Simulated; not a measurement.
# 1T-HgI2 monolayer in a perpendicular field

What dipole does a perpendicular field induce in the 1T-HgI2 monolayer, and does the gap follow? A positive field points along +c.

Method: plane-wave DFT, PBE-D3(BJ), built-in PAW.

Report form: the programs' logs are mostly left out.

## 1. The starting structure

The cell holds 3 atoms: 2 I and 1 Hg. Its edges and angles: a = 3.708 Å, b = 3.708 Å, c = 37.371 Å, α = 90.0°, β = 90.0°, γ = 120.0°. Vacuum lies along c.

## 2. Relaxation

The starting cell is a guess, so the in-plane lattice and the atoms are relaxed first, with the slab cut off from its images along the normal.

Contents of input.yaml:

```yaml
crystal:
  lattice:
    - [3.707964, 0.0, 0.0]
    - [-1.853982, 3.2111910203, 0.0]
    - [0.0, 0.0, 37.3710547087]
  atoms:
    - { symbol: I, position: [0.6666666667, 0.3333333333, 0.4575733849] }
    - { symbol: Hg, position: [0.0, 0.0, 0.5] }
    - { symbol: I, position: [0.3333333333, 0.6666666667, 0.5424266151] }
  periodic: [true, true, false]
kpoints:
  mp_grid: { grid: [12, 12, 1] }
hamiltonian:
  xc: pbe
  dispersion: d3bj
scf:
  occupations: { method: fermi_dirac, width: 0.05 }
  convergence: { dr2_threshold: 1.0e-09 }
relax:
  f_tol: 0.004
  max_steps: 90
  cell: {}
output:
  write_potential: true
  write_density: true
  volumetric_format: npy
```

Run with:

```
> dft run input.yaml --threads 2 --pin off --max-ram 3072MiB --backend cpu --events-out ev --progress --plain --runs-dir out
```

Run time: 3.2 min. Hardware: 2 threads of Intel Xeon at 2.70GHz, shared host; peak memory 0.91 GiB.

The steps of the relaxation:

```csv
step,energy less that of the first step (eV),largest force component (eV/Å),volume (Å³)
1,0.0000,4.5103,444.98
2,-1.4790,1.8273,455.78
3,-2.2198,0.6866,500.73
4,-2.4886,0.1920,547.72
5,-2.5289,0.0324,574.83
6,-2.5293,0.0079,577.94
7,-2.5293,0.0004,577.77
8*,-2.5530,0.0001,577.77
9,-2.5579,0.0007,586.97
10,-2.5589,0.0065,594.11
11,-2.5589,0.0002,594.27
12*,-2.5594,0.0002,594.27
```

Relaxation steps marked * repeat the geometry before them on a plane-wave basis chosen anew for their cell, so energy and pressure can jump there.

Forces are held to the 12 operations that the run works with; a distortion that breaks them can't arise in this run.

```csv
cell as run,before,after,change
a (Å),3.708,4.285,+15.6 %
b (Å),3.708,4.285,+15.6 %
```

The atoms that moved most (Å, along periodic axes as changes of fractional coordinates times the final cell, across vacuum about the mean position):

```csv
atom,dx,dy,dz,length
I1,0.000,0.000,-0.175,0.175
I3,0.000,0.000,0.175,0.175
```

Final coordinates:

```cif
data_structure
_symmetry_space_group_name_H-M 'P 1'
_symmetry_Int_Tables_number 1
_cell_length_a 4.2851
_cell_length_b 4.2851
_cell_length_c 37.3711
_cell_angle_alpha 90.000
_cell_angle_beta 90.000
_cell_angle_gamma 120.000
_cell_volume 594.27
loop_
_atom_site_label
_atom_site_type_symbol
_atom_site_fract_x
_atom_site_fract_y
_atom_site_fract_z
_atom_site_occupancy
I1 I 0.66667 0.33333 0.45289 1
Hg2 Hg 0.00000 0.00000 0.50000 1
I3 I 0.33333 0.66667 0.54711 1
```

The lattice constant a goes from 3.708 to 4.285 Å.

## 3. Atoms held, field 0, start network

A sawtooth potential applies the field, turning back in the middle of the vacuum. With the dipole correction the typed value is the field outside the slab. The induced dipole is small, so the SCF threshold is tight.

The cell differs from the one that the last finished run ended in (c 37.371 → 21.521 Å).

Contents of input.yaml:

```yaml
crystal:
  lattice:
    - [4.2850840597, 0.0, 0.0]
    - [-2.1425420299, 3.7109916531, 0.0]
    - [0.0, 0.0, 21.5211648895]
  atoms:
    - { symbol: I, position: [0.6666666667, 0.3333333333, 0.4181929764] }
    - { symbol: Hg, position: [0.0, 0.0, 0.5] }
    - { symbol: I, position: [0.3333333333, 0.6666666667, 0.5818070236] }
kpoints:
  mp_grid: { grid: [18, 18, 1] }
  band_path:
    path: [[0, 0, 0], [0.5, 0, 0], [0.33333333, 0.33333333, 0], [0, 0, 0]]
    npoints: 16
hamiltonian:
  xc: pbe
  dispersion: d3bj
scf:
  occupations: { method: fermi_dirac, width: 0.02585 }
  convergence: { dr2_threshold: 1.0e-10 }
efield:
  axis: 3
  dipole_correction: true
  ramp_position: 0.97
  ramp_width: 0.06
  amplitude: 0
output:
  dos: { projected: true, e_range: [-6, 5] }
  write_potential: true
  write_density: true
  volumetric_format: npy
  elf: true
```

Wall time 40 s (2 threads); peak memory 0.81 GiB.

This step gave:

```yaml
gap_on_the_k_mesh: 1.356 eV
dipole_along_the_normal: -3.70e-7 e·Å
gap_along_the_path: 1.356 eV
smallest_direct_gap_along_the_path: 1.579 eV
ionisation_energy_upper_face: 6.055 eV
electron_affinity_upper_face: 4.699 eV
gap_the_smaller_of_path_and_mesh: 1.356 eV
```

Running mean over a fixed 2.5 Å (it still follows the layers) of the planar mean; the ramp of the sawtooth is left out. The electron's electrostatic potential energy less the Fermi level by z:

z (Å), electron's electrostatic potential energy less the Fermi level (eV) and a bar from the least value:
```
     2.99       5.37 ##############################
     3.44       5.37 ##############################
     3.89       5.37 ##############################
     4.18       5.37 ##############################
     4.63       5.37 ##############################
     5.08       5.37 ##############################
     5.53       5.36 ##############################
     5.98       5.33 ##############################
     6.28       5.28 ##############################
     6.73       5.02 #############################
     7.17       4.23 ##########################
     7.62       3.15 ######################
     8.07       2.06 ###################
     8.52       0.84 ##############
     8.82       0.03 ############
     9.27      -1.38 #######
     9.71      -2.52 ###
    10.16      -3.12 #
    10.61      -3.31 
    10.91      -3.31 
    11.36      -3.12 #
    11.81      -2.52 ###
    12.26      -1.38 #######
    12.70       0.03 ############
    13.00       0.84 ##############
    13.45       2.06 ###################
    13.90       3.15 ######################
    14.35       4.23 ##########################
    14.80       5.02 #############################
    15.24       5.28 ##############################
    15.54       5.33 ##############################
    15.99       5.36 ##############################
    16.44       5.37 ##############################
    16.89       5.37 ##############################
    17.34       5.37 ##############################
    17.64       5.37 ##############################
    18.08       5.37 ##############################
    18.53       5.37 ##############################
```

The density of states has structure finer than the step of the table below, so its rows give means over 0.25 eV, whole bins alone (the curve runs from -6 to 2.66 eV). Peaks (eV: height): -4.950: 12.4, -2.420: 14.1, -1.310: 8.58, -1.090: 13.4, -0.930: 5.58, 1.200: 9.39, 1.500: 4.95.

Density of states against energy, zero at the Fermi level of the run, which the smearing sets inside the gap; means over each step:

```csv
energy (eV),density of states (states/eV a cell)
-5.25,0
-5.00,4.11
-4.75,2.94
-4.50,1.12
-4.25,0
-4.00,0
-3.75,0.126
-3.50,1.67
-3.25,2.40
-3.00,1.59
-2.75,2.36
-2.50,5.02
-2.25,4.02
-2.00,2.78
-1.75,3.01
-1.50,3.01
-1.25,6.90
-1.00,5.61
-0.75,1.75
-0.50,0
-0.25,0
0.00,0
0.25,0
0.50,0
0.75,0.898
1.00,1.77
1.25,3.45
1.50,2.13
1.75,0
```

Projected DOS per atom over height of the atomic layer and energy from the Fermi level. Layers: I Hg I from below.

Ten even steps from '_' (0.00 states/eV) to '@' (2.90 states/eV), each cell a mean:
```
______
______
__..__
::==::
..::..
______
______
______
::__::
@@..@@
++__++
++__++
##__##
==__==
--__--
::__::
______
______
..--..
::++::
______
______
```
Columns: height of the atomic layer (Å) from 9 to 12.5; rows upwards: energy from the Fermi level (eV) from -5.96 to 2.59.

Electronic bands along the path, in eV, zero at the Fermi level of the run, which the smearing sets inside the gap:

| point | band 24 | band 25 | band 26 | band 27 | band 28 | band 29 | band 30 | band 31 |
| --- | --- | --- | --- | --- | --- | --- | --- | --- |
| Γ | -1.23 | -1.23 | -0.69 | -0.69 | 1.14 | 3.67 | 4.97 | 4.98 |
| halfway | -2.02 | -1.72 | -1.42 | -0.82 | 1.39 | 4.26 | 5.33 | 5.47 |
| M | -2.42 | -2.18 | -1.16 | -0.91 | 0.67 | 4.19 | 5.32 | 5.78 |
| halfway | -2.63 | -2.46 | -1.29 | -1.18 | 1.03 | 4.83 | 5.40 | 5.74 |
| K | -3.01 | -2.87 | -1.33 | -1.33 | 1.20 | 5.17 | 5.17 | 6.64 |
| halfway | -2.47 | -1.80 | -1.27 | -1.13 | 1.46 | 4.86 | 4.97 | 5.58 |
| Γ | -1.23 | -1.23 | -0.69 | -0.69 | 1.14 | 3.67 | 4.97 | 4.98 |

Electrostatic potential energy in the ca plane at fractional y = 0.000, with atoms of Hg within 0.2 Å of it. With pseudopotentials it is smooth inside the atoms' cores, unlike the true potential.

Ten even steps from '0' (-32 eV) to '9' (4 eV), each cell a mean:
```
99999999999999999999983000038999999999999999
99999999999999999999986200268999999999999999
99999999999999999999998766789999999999999999
99999999999999999998889988998889999999999999
99999999999999999988889999998888999999999999
99999999999999999988789999998788999999999999
99999999999999999998889999998888999999999999
99999999999999999999998888889999999999999999
99999999999999999999997522578999999999999999
99999999999999999999985000058999999999999999
99999999999999999999982000028999999999999999
```
Columns run along c (16.0 Å, from fractional 0.09 to 0.83 of the cell; values clipped at the 3rd and 97th percentile), rows up along a (4.3 Å). Atoms in or near the plane, at fractional coordinates: Hg at (0.50, 0.00).

Valence density in the ca plane at fractional y = 0.000, with atoms of Hg within 0.2 Å of it. It is the smooth field of the valence electrons, not physical close to the nuclei.

Ten steps, logarithmic in the rise over the least value, from '0' (0 e/Å³) to '9' (14 e/Å³), each cell a mean:
```
00000000000000000000014799842000000000000000
00000000000000000000013577531000000000000000
00000000000000000001111233211110000000000000
00000000000000000011111111111111000000000000
00000000000000000112221100112221100000000000
00000000000000000112221100112221100000000000
00000000000000000112211111111221100000000000
00000000000000000011111122111111000000000000
00000000000000000000112355421100000000000000
00000000000000000000013788741000000000000000
00000000000000000000025899852000000000000000
```
Columns run along c (16.0 Å, from fractional 0.09 to 0.83 of the cell), rows up along a (4.3 Å). Atoms in or near the plane, at fractional coordinates: Hg at (0.50, 0.00).

ELF in the ca plane at fractional y = 0.000, with atoms of Hg within 0.2 Å of it. It is the smooth field of the valence electrons, not physical close to the nuclei.

Ten even steps from '0' (0.00) to '9' (0.76), each cell a mean:
```
00000000000000000000124677642100000000000000
00000000000000000011123566532111000000000000
00000000000000012355432333323455321000000000
00000000000000135789874222236898753100000000
00000000000000247999996211268999974200000000
00000000000001247999997311379999975210000000
00000000000000136899985211258999864100000000
00000000000000023577752222224677632000000000
00000000000000001223222455422232210000000000
00000000000000000000124677642100000000000000
00000000000000000000125688653100000000000000
```
Columns run along c (16.0 Å, from fractional 0.09 to 0.83 of the cell), rows up along a (4.3 Å). Atoms in or near the plane, at fractional coordinates: Hg at (0.50, 0.00).

The gap is 1.36 eV, with the valence edge 6.06 eV and the conduction edge 4.70 eV under the upper vacuum level. Spin-orbit coupling, left out in this run, matters for the bands of elements this heavy.

## 4. Single point, field 0.1 V/Å

input.yaml, as its differences from that of step 3:

```diff
@@ -23,7 +23,6 @@
   dipole_correction: true
-  ramp_position: 0.97
-  ramp_width: 0.06
-  amplitude: 0
+  ramp_position: 0.9577
+  ramp_width: 0.0846
+  amplitude: 0.1
 output:
-  dos: { projected: true, e_range: [-6, 5] }
   write_potential: true
@@ -31,2 +30 @@
   volumetric_format: npy
-  elf: true
```

It took 48 s on 2 threads; peak memory 0.8 GiB; 94 s of CPU time.

The dipole is 0.0496 e·Å, and the gap 1.356 eV.

## 5. Single point, field -0.1 V/Å

input.yaml, as its differences from that of step 4:

```diff
@@ -25,3 +25,3 @@
   ramp_width: 0.0846
-  amplitude: 0.1
+  amplitude: -0.1
 output:
```

It took 47 s on 2 threads; peak memory 0.8 GiB; 92 s of CPU time.

The dipole is -0.0496 e·Å, and the gap 1.356 eV.

## 6. Response, atoms held

This step: plane-wave DFT, PBE-D3(BJ), built-in PAW; response to a field along the normal, atoms held.

The dipoles give the slope, and the difference of two potentials shows where the field is screened.

This step gave:

| Property | Result |
| --- | --- |
| equivalent conductor thickness p/(ε₀AE) | 5.640 Å |
| distance between the outer atoms | 3.521 Å |

Table of dipole of the cell by applied field:

```csv
applied field (V/Å),dipole of the cell (e·Å)
-0.1000,-0.0496
0.0000,-3.7e-7
0.1000,0.0496
```

Local field over the applied field, running mean. From the potentials at -0.1 and 0.1 V/Å; running mean over 2.5 Å. Local field over applied field against z:

z (Å), local field over applied field and a bar:
```
     4.04      0.999 ##############################
     4.33      0.999 ##############################
     4.78      0.997 ##############################
     5.08      0.994 ##############################
     5.53      0.984 #############################
     5.83      0.971 #############################
     6.28      0.930 ############################
     6.58      0.882 ##########################
     6.87      0.813 ########################
     7.32      0.679 ###################
     7.62      0.578 ################
     8.07      0.420 ###########
     8.37      0.319 ########
     8.82      0.193 ####
     9.12      0.136 ##
     9.42      0.104 #
     9.86      0.087 
    10.16      0.085 
    10.61      0.085 
    10.91      0.085 
    11.36      0.085 
    11.66      0.087 
    12.11      0.104 #
    12.40      0.136 ##
    12.70      0.193 ####
    13.15      0.319 ########
    13.45      0.420 ###########
    13.90      0.578 ################
    14.20      0.679 ###################
    14.65      0.813 ########################
    14.95      0.882 ##########################
    15.24      0.930 ############################
    15.69      0.971 #############################
    15.99      0.984 #############################
    16.44      0.994 ##############################
    16.74      0.997 ##############################
    17.19      0.999 ##############################
    17.49      0.999 ##############################
```

Electrons, planar mean, per unit field. Table of induced electron density by z:

```
z (Å)  induced electron density (e/Å³ per V/Å)
  4.5                                   6.3e-6
  5.0                                   2.1e-5
  5.5                                   6.6e-5
  6.0                                   2.0e-4
  6.5                                   5.4e-4
  7.0                                  0.00134
  7.5                                  0.00271
  8.0                                  0.00324
  8.5                                  0.00156
  9.0                                   8.8e-4
  9.5                                   6.9e-5
 10.0                                  -7.0e-4
 10.5                                  -5.7e-4
 11.0                                   5.4e-4
 11.5                                   7.2e-4
 12.0                                  -6.1e-5
 12.5                                  -8.1e-4
 13.0                                 -0.00150
 13.5                                 -0.00321
 14.0                                 -0.00277
 14.5                                 -0.00139
 15.0                                  -5.6e-4
 15.5                                  -2.1e-4
 16.0                                  -6.9e-5
 16.5                                  -2.2e-5
 17.0                                  -6.7e-6
```

The smaller of the gaps on the path and on the k-mesh, counted as 0 under 0.03 eV. The gap stays at 1.36 eV for applied field from -0.1 to 0.1 V/Å.

By hand: between -0.1 and 0.1 V/Å the dipole changes by 0.09913 e·Å, a slope of 0.4957 e·Å²/V. A perfect conductor of thickness t has p = ε₀AEt, so t = 180.95 × 0.4957 / 15.902 = 5.64 Å (e/ε₀ = 180.95 V·Å, A in Å²).

The induced dipole is that of a conductor 5.64 Å thick.

## 7. Results

* gap without field: 1.36 eV
* ionisation energy, upper face: 6.06 eV
* electron affinity, upper face: 4.70 eV
* equivalent conductor thickness, atoms held: 5.64 Å

The induced dipole equals that of a perfect conductor 5.64 Å thick, while the outer atoms lie 3.52 Å apart; an out-of-plane ε follows only once a thickness t is chosen, by 1 − 1/ε = 5.64 Å / t. The gap stays within 0.01 eV of 1.36 eV over the fields run, up to 0.1 V/Å in size. Semilocal functionals give gaps that are too small, and excitons are not included. Spin-orbit coupling is left out, which matters for the bands of elements this heavy.

[Logs are printed without paths, hosts, clocks, repeated set-up lines and the standing remarks that a program may print on its own settings, such as how far it seeks lower states.]

[Hosts, paths, dates, database ids (printed as entryN), source tags and the programs' standing remarks are cut or masked in the printed files.]

[Maps of the electrostatic potential energy from the program leave out the sawtooth potential of an applied field or a dipole correction, so their vacuum need not be flat; planar profiles and work functions include it.]
